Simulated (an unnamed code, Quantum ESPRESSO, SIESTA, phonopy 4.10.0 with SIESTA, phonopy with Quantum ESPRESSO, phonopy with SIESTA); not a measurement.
# KSrH3 (Pm-3m): what a setting does to phonons from forces, part 3 of 3

Which setting is enough for the force constants of KSrH3 (Pm-3m)?

Quantum ESPRESSO 7.5; DFT LDA, plane waves, GBRV ultrasoft pseudopotentials (first level; the others are named where they enter).

So far, highest optical zone-centre mode (no LO-TO term) (cm⁻¹): step 5 (from forces to phonons, Quantum ESPRESSO LDA (own cell)) 1221; step 7 (force constants by phonopy, k mesh 8×8×8) 1499; step 10 (force constants by phonopy, k mesh 2×2×2) 1504; step 13 (from forces to phonons, k mesh 3×3×3) 1499; step 16 (force constants by phonopy, k mesh 4×4×4) 1499.

The structure was built from a prototype and need not be the compound's stable phase.

### Step 18. Forces on displaced atoms, k mesh 6×6×6

Level of this step: DFT LDA, numerical atomic orbitals (DZP), PseudoDojo norm-conserving pseudopotentials converted to PSML (SIESTA).

The input, forces.py:

```python
import os
import numpy as np
from ase.io import read, write
from ase.units import Rydberg
from ase.calculators.siesta import Siesta
from ase.calculators.siesta.parameters import Species
from glob import glob

def calculator(label):
    return Siesta(label='siesta', directory=label, command='mpirun -n 4 siesta < PREFIX.fdf > PREFIX.out', xc='PW92', basis_set='DZP',
                  energy_shift=0.02 * Rydberg, mesh_cutoff=800 * Rydberg, spin='non-polarized', pseudo_path=os.path.abspath('pseudo'), symlink_pseudos=True,
                  species=[Species(symbol=e, basis_set='DZP', pseudopotential=e + '.psml') for e in ['K', 'Sr', 'H']],
                  fdf_arguments={'kgrid.MonkhorstPack': ['6 0 0 0.0', '0 6 0 0.0', '0 0 6 0.0'], 'SCF.DM.Tolerance': 1e-6, 'MaxSCFIterations': 200, 'SCF.MustConverge': True,
                                 'ElectronicTemperature': '0.01 eV', 'SCF.Mixer.Weight': 0.2, 'SCF.Mixer.History': 8, 'Diag.ParallelOverK': True,
                                 'Grid.CellSampling': ['0.5 0.5 0.0', '0.5 0.0 0.5', '0.0 0.5 0.5']})

forces = []
for name in sorted(glob('POSCAR-*')):
    atoms = read(name, format='vasp')
    atoms.calc = calculator(name.replace('POSCAR', 'disp'))
    forces.append(atoms.get_forces())
    print(name, 'energy', round(atoms.get_potential_energy(), 6), 'eV  largest force', round(float(abs(forces[-1]).max()), 5), 'eV/A', flush=True)
np.save('forces.npy', np.array(forces))
```

The input, POSCAR:

```
K  Sr H 
 1.0000000000000000
     4.6476237999999999    0.0000000000000000    0.0000000000000000
     0.0000000000000000    4.6476237999999999    0.0000000000000000
     0.0000000000000000    0.0000000000000000    4.6476237999999999
 K   Sr  H  
   1   1   3
Direct
  0.0000000000000000  0.0000000000000000  0.0000000000000000
  0.5000000000000000  0.5000000000000000  0.5000000000000000
  0.5000000000000000  0.5000000000000000  0.0000000000000000
  0.5000000000000000  0.0000000000000000  0.5000000000000000
  0.0000000000000000  0.5000000000000000  0.5000000000000000
```

The input, displace.py:

```python
import phonopy
from phonopy.interface.calculator import read_crystal_structure, write_supercells_with_displacements

cell, info = read_crystal_structure('POSCAR', interface_mode='vasp')
ph = phonopy.Phonopy(cell, supercell_matrix=[1, 1, 1], primitive_matrix='P')
ph.generate_displacements(distance=0.02)
write_supercells_with_displacements('vasp', ph.supercell, ph.supercells_with_displacements)
ph.save('phonopy_disp.yaml')
print(len(ph.supercells_with_displacements), 'displaced supercells of', len(ph.supercell), 'atoms')
```

Run with:

```sh
python displace.py
python forces.py
```

Log:

```text
POSCAR-001 energy -1791.428219 eV  largest force 0.02219 eV/A
POSCAR-002 energy -1791.426427 eV  largest force 0.1885 eV/A
POSCAR-003 energy -1791.427478 eV  largest force 0.11639 eV/A
```

The largest force components lie between 0.022 and 0.19 eV/Å.

### Step 19. From forces to phonons, k mesh 6×6×6

The input, phonons.py:

```python
import numpy as np
import phonopy

ph = phonopy.load('phonopy_disp.yaml', produce_fc=False, is_nac=False)
f = np.load('forces.npy')
ph.forces = f - f.mean(axis=1, keepdims=True)
ph.produce_force_constants()
ph.symmetrize_force_constants()
ph.run_qpoints([[0, 0, 0]])
print('THz', np.round(ph.qpoints.frequencies[0], 3))
ph.set_irreps([0, 0, 0], degeneracy_tolerance=0.05)
ph.show_irreps()
```

Run with:

```sh
python phonons.py
```

Log:

```text
THz [-2.162 -2.162 -2.162 -0.    -0.     0.     1.854  1.854  1.854  9.054
  9.054  9.054 44.936 44.936 44.936]

-------------------------------
  Irreducible representations
-------------------------------
q-point: [0. 0. 0.]
Point group: m-3m
Point group at q-point: m-3m

Original rotation matrices:

     1         2         3         4         5         6
 --------  --------  --------  --------  --------  --------
  1  0  0  -1  0  0   0 -1  0   0  1  0  -1  0  0   1  0  0
  0  1  0   0 -1  0   1  0  0  -1  0  0   0 -1  0   0  1  0
  0  0  1   0  0 -1   0  0  1   0  0 -1   0  0  1   0  0 -1

     7         8         9        10        11        12
 --------  --------  --------  --------  --------  --------
[...]
13        14        15        16        17        18
 --------  --------  --------  --------  --------  --------
[...]
37        38        39        40        41        42
[...]
43        44        45        46        47        48
[...]
Transformation matrix:

 1.000  0.000  0.000
 0.000  1.000  0.000
[...]
C2        sgd       C3        S6        C4        S4
[...]
C3        S6        C2        sgd       C3        S6
[...]
C4        S4        C3        S6        C4        S4
[...]
C3        S6        C2        sgd       C3        S6
 --------  --------  --------  --------  --------  --------
[...]
C2        sgd       C3        S6        C4        S4
 --------  --------  --------  --------  --------  --------
[...]
0  0 -1   0  0  1   0  0 -1   0  0  1   0  0 -1   0  0  1
  0 -1  0   0  1  0  -1  0  0   1  0  0   0  1  0   0 -1  0

Character table:

  1 (  -2.162): T1u
    ( 3,   0.0) ( 3, 180.0) ( 1,   0.0) ( 1, 180.0) ( 1, 180.0) ( 1,   0.0)
    ( 1,   0.0) ( 1, 180.0) ( 1, 180.0) ( 1,   0.0) ( 1, 180.0) ( 1,   0.0)
    ( 1, 180.0) ( 1,   0.0) ( 1, 180.0) ( 1,   0.0) ( 0,   0.0) ( 0,   0.0)
[...]
4 (  -0.000): T1u
[...]
7 (   1.854): T2u
[...]
10 (   9.054): T1u
[...]
13 (  44.936): T1u
[...]
( 0,   0.0) ( 0,   0.0) ( 1, 180.0) ( 1,   0.0) ( 0,   0.0) ( 0,   0.0)
    ( 1, 180.0) ( 1,   0.0) ( 0,   0.0) ( 0,   0.0) ( 1,   0.0) ( 1, 180.0)
```

The highest optical mode goes from 1221 cm⁻¹ in the first run to 1499 cm⁻¹ in the same cell.

### Step 20. The two compared: Quantum ESPRESSO LDA GBRV ultrasoft 40 (own cell) and SIESTA LDA DZP, k 6x6x6

Worked out from the results:

* root-mean-square difference: 219.9 cm⁻¹
* largest difference: 305.9 cm⁻¹

Optical modes, paired by symmetry label. Frequencies side by side, by row:

```csv
q (reciprocal lattice),mode,Quantum ESPRESSO LDA GBRV ultrasoft 40 (own cell) (cm⁻¹),"SIESTA LDA DZP, k 6x6x6 (cm⁻¹)"
0 0 0,1,-244,61.85
0 0 0,2,-244,61.85
0 0 0,3,-244,61.85
0 0 0,4,-157.1,-72.13
0 0 0,5,-157.1,-72.13
0 0 0,6,-157.1,-72.13
0 0 0,10,178.4,302
0 0 0,11,178.4,302
0 0 0,12,178.4,302
0 0 0,13,1221,1499
0 0 0,14,1221,1499
0 0 0,15,1221,1499
```

The largest difference on the solved modes is 305.9 cm⁻¹, 25 % of the first level's highest frequency, on a mode that goes from 244i to 62 cm⁻¹.

### Step 21. The ladder

Results are set side by side.

Optical modes at the zone centre, no LO-TO term. Levels:

```csv
level,volume (Å³/atom),highest (cm⁻¹),median (cm⁻¹),lowest optical (cm⁻¹),imaginary modes
Quantum ESPRESSO LDA GBRV ultrasoft 40 (own cell),20.08,1221,10.7,-244,6
"SIESTA LDA DZP, k 8x8x8",20.08,1499,182.4,-72,3
"SIESTA LDA DZP, k 2x2x2",20.08,1504,67.6,-192.4,6
"SIESTA LDA DZP, k 3x3x3",20.08,1499,179.9,-72,3
"SIESTA LDA DZP, k 4x4x4",20.08,1499,184.2,-71.5,3
"SIESTA LDA DZP, k 6x6x6",20.08,1499,181.9,-72.1,3
```

The highest mode spans 1220.8 to 1504.3 cm⁻¹ over the rows.

### Step 22. Results

| Quantity | Value |
| --- | --- |
| space group after relaxation | Pm-3m |
| highest and lowest optical mode, Quantum ESPRESSO LDA GBRV ultrasoft 40 (own cell) | 1221 and -244 cm⁻¹ |
| highest and lowest optical mode, SIESTA LDA DZP, k 8x8x8 | 1499 and -72 cm⁻¹ |
| highest and lowest optical mode, SIESTA LDA DZP, k 2x2x2 | 1504 and -192 cm⁻¹ |
| highest and lowest optical mode, SIESTA LDA DZP, k 3x3x3 | 1499 and -72 cm⁻¹ |
| highest and lowest optical mode, SIESTA LDA DZP, k 4x4x4 | 1499 and -72 cm⁻¹ |
| highest and lowest optical mode, SIESTA LDA DZP, k 6x6x6 | 1499 and -72 cm⁻¹ |
| highest optical zone-centre mode (no LO-TO term) (first level) | 1221 cm⁻¹ |

**Reading.** Beside k 8x8x8, k 3x3x3, k 4x4x4 and k 6x6x6 hold all modes within the tolerance of 12 cm⁻¹, while k 2x2x2 moves one by 255.0 cm⁻¹. Against the plane-wave reference k 8x8x8 misses by 18 % of its highest frequency (root mean square), an offset that the series doesn't resolve (program, basis, potentials); k 2x2x2 comes nearer, at 12 %. With Quantum ESPRESSO LDA the optical modes of KSrH3 at the zone centre run from 244i to 1221 cm⁻¹, so the structure is a saddle point at this level. Without the LO-TO term the highest polar mode is the transverse one. Every level has imaginary modes at the zone centre, so this structure is a saddle point. All members share one cell. These are harmonic frequencies at zero temperature: anharmonic shifts and linewidths and thermal expansion are left out. The unnamed code's run uses PAW files made for PBE under another functional. The structure is a hypothetical one, built on a prototype.

[Host names and launcher messages were left out of these logs when they were recorded.]

[Logs are printed without paths, hosts, clocks, repeated set-up lines and the standing remarks that a program may print on its own settings, such as how far it seeks lower states.]

[Hosts, paths, dates, database ids (printed as entryN), source tags and the programs' standing remarks are cut or masked in the printed files.]
